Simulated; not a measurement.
# 1T-SnSe2 3 layers, AB: dipole of the cell against applied field, fitted and tested on a withheld row

System: 1T-SnSe2 3 layers, AB, 6 Se and 3 Sn in the cell. Cell as run: a = 3.823, b = 3.823, c = 34.300 Å, angles 90.0, 90.0, 120.0°, 9 atoms. From the study “3-layer 1T-SnSe2 (AB) in a perpendicular field”.

Method: plane-wave DFT, PBE-D3(BJ), built-in PAW; response to a field along the normal, atoms held. The program's warnings: xc potential rough in thin density. Semilocal functionals give gaps that are too small, and excitons are not included. Spin-orbit coupling is left out, which matters for the bands of elements this heavy.

The table, with one value held back:

```
applied field (V/Å)  dipole of the cell (e·Å)
               -0.4                   -0.4712
               -0.3                   -0.3480
               -0.2                   -0.2305
               -0.1                   -0.1153
              -0.05                   -0.0578
                  0                         ?
               0.05                    0.0571
                0.1                    0.1147
                0.2                    0.2320
                0.3                    0.3546
                0.4                    0.4801
```

**Question.** What dipole of the cell should the row at applied field = 0 V/Å hold? Fit a suitable law to the other rows.

**Law.** In a weak field the induced dipole is proportional to the field, so the points should lie on a straight line whose intercept is the permanent dipole. In symbols, p = c0 + c1 F, with dipole of the cell in e·Å.

**Fit.** Least squares on 10 rows: the means are 5.5511e-18 for F and 0.00157 for the value; the sums about the means are Sxx = 0.605 and Sxy = 0.712545. So c1 = Sxy/Sxx = 1.17776 and c0 = 0.00157 − c1 × 5.5511e-18 = 0.00157.

```
applied field (V/Å)  computed       fit  computed − fit
               -0.4   -0.4712  -0.46953        -0.00167
               -0.3   -0.3480  -0.35176         0.00376
               -0.2   -0.2305  -0.23398         0.00348
               -0.1   -0.1153  -0.11621         0.00091
              -0.05   -0.0578  -0.05732        -0.00048
               0.05    0.0571   0.06046        -0.00336
                0.1    0.1147   0.11935        -0.00465
                0.2    0.2320   0.23712        -0.00512
                0.3    0.3546   0.35490        -0.00030
                0.4    0.4801   0.47267         0.00743
```

The slope, 1.18 e Å²/V, is the response of the cell; times 14.40 eV Å it is a polarisability volume α of 17 Å³. Over the cell's area of 12.66 Å², 4πα/A = 16.8 Å, which in a slab model is d (1 − 1/ε).

**Prediction.** At applied field = 0 V/Å the law predicts 0.00157 e·Å. The computed value is -0.0003 e·Å, 0.00187 below the prediction. The row lies between fitted rows, so this is an interpolation. The miss is smaller than the rms residual of the fit, 0.00380.

Measured cost of this study's runs, whether or not they are used above (PBE-D3(BJ), SnSe2, 9 atoms, k-mesh 12×12×1, cutoff 420 eV), all on 4 threads of Arm Neoverse V1, shared host:

| run | runs | wall time |
| --- | --- | --- |
| SCF, bands and DOS | 1 | 60 s |
| SCF and bands | 10 | 59 to 67 s each |

[Logs are printed without paths, hosts, clocks, repeated set-up lines and the standing remarks that a program may print on its own settings, such as how far it seeks lower states.]

[Hosts, paths, dates, database ids (printed as entryN), source tags and the programs' standing remarks are cut or masked in the printed files.]

[Maps of the electrostatic potential energy from the program leave out the sawtooth potential of an applied field or a dipole correction, so their vacuum need not be flat; planar profiles and work functions include it.]
